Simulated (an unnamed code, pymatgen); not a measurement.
# Powder indexing, worked

Radiation: neutrons of λ = 2.41 Å (absorption by In left out). One phase. It contains In, Ca and Si.

Calculated pattern (pymatgen): kinematic powder neutron diffraction, constant wavelength, bound coherent scattering lengths of natural elements, Lorentz factor 1/(sin² θ cos θ), nuclear scattering alone, isotropic B of 0.73 Å² (In), 1.12 Å² (Ca) and 0.86 Å² (Si). Listed are lines of intensity 0.1 or more between 10° and 120°, the first 20.

| 2θ (°) | d (Å) | I |
| --- | --- | --- |
| 29.138 | 4.7904 | 4.3 |
| 31.774 | 4.4019 | 2.1 |
| 40.224 | 3.5044 | 10.0 |
| 50.433 | 2.8284 | 97.0 |
| 53.342 | 2.6845 | 55.5 |
| 58.193 | 2.4780 | 100.0 |
| 60.409 | 2.3952 | 2.2 |
| 66.390 | 2.2010 | 4.1 |
| 67.840 | 2.1594 | 1.2 |
| 75.088 | 1.9775 | 42.6 |
| 82.872 | 1.8208 | 56.2 |
| 84.788 | 1.7872 | 30.1 |
| 86.898 | 1.7522 | 56.1 |
| 88.804 | 1.7222 | 5.0 |
| 94.153 | 1.6456 | 2.8 |
| 95.494 | 1.6280 | 0.4 |
| 97.986 | 1.5968 | 1.0 |
| 100.507 | 1.5672 | 4.7 |
| 107.993 | 1.4895 | 71.8 |
| 110.417 | 1.4673 | 22.1 |

**Task.** Index the lines, give the cell and say what the absences tell of the space group.

The lines index on tetragonal axes, where 1/d² = (h² + k²)/a² + l²/c². Least squares over the listed lines gives 1/a² = 0.040714 and 1/c² = 0.010894 Å⁻².

| 2θ (°) | 1/d² obs | hkl | 1/d² calc |
| --- | --- | --- | --- |
| 29.138 | 0.04358 | 002 | 0.04358 |
| 31.774 | 0.05161 | 101 | 0.05161 |
| 40.224 | 0.08143 | 110 | 0.08143 |
| 50.433 | 0.12500 | 112 | 0.12500 |
| 53.342 | 0.13876 | 103 | 0.13876 |
| 58.193 | 0.16286 | 200 | 0.16286 |
| 60.409 | 0.17431 | 004 | 0.17431 |
| 66.390 | 0.20643 | 202 | 0.20643 |
| 67.840 | 0.21446 | 211 | 0.21446 |
| 75.088 | 0.25573 | 114 | 0.25573 |
| 82.872 | 0.30162 | 213 | 0.30162 |
| 84.788 | 0.31307 | 105 | 0.31307 |
| 86.898 | 0.32571 | 220 | 0.32571 |
| 88.804 | 0.33716 | 204 | 0.33716 |
| 94.153 | 0.36928 | 222 | 0.36929 |
| 95.494 | 0.37731 | 301 | 0.37732 |
| 97.986 | 0.39219 | 006 | 0.39219 |
| 100.507 | 0.40714 | 310 | 0.40714 |
| 107.993 | 0.45072 | 312 | 0.45071 |
| 110.417 | 0.46447 | 303 | 0.46447 |

Cell: a = 4.9560 Å, c = 9.5809 Å; volume 235.3 Å³.

All indices obey h+k+l=2n, so the lattice is body-centred (I). The space group sets no further condition on zones or rows. Absences alone leave I4, I-4, I4/m, I422, I4mm, I-4m2, I-42m and I4/mmm; intensities must choose among them.

The lines alone don't give the cell's content. In the model, 2 formula units of CaIn2Si2 fill the cell, 23.5 Å³ a site, density 4.60 g/cm³.

Structure used (CaIn₂Si₂, I4/mmm (no. 139)):

```
site  atom    x  y       z
  4d    In  1/2  0     1/4
  2a    Ca    0  0       0
  4e    Si    0  0  0.3767
```

The structure is made up (other elements in a known structure type) and was relaxed with DFT (r2SCAN) in that symmetry; it need not be stable.

Wall times of the underlying runs (CaIn2Si2), all on 4 threads of Arm Neoverse V1, shared host:

| program | run | level | atoms | k-mesh | cutoff | wall time |
| --- | --- | --- | --- | --- | --- | --- |
| pymatgen | neutron powder pattern | – | – | – | – | 1.5 s |
| unnamed code | cell relaxation | r2SCAN | 5 | 9×9×9 | 500 eV | 1.7 min |

[Logs are printed without paths, hosts, clocks, repeated set-up lines and the standing remarks that a program may print on its own settings, such as how far it seeks lower states.]

[A formula made up here can match a known compound.]
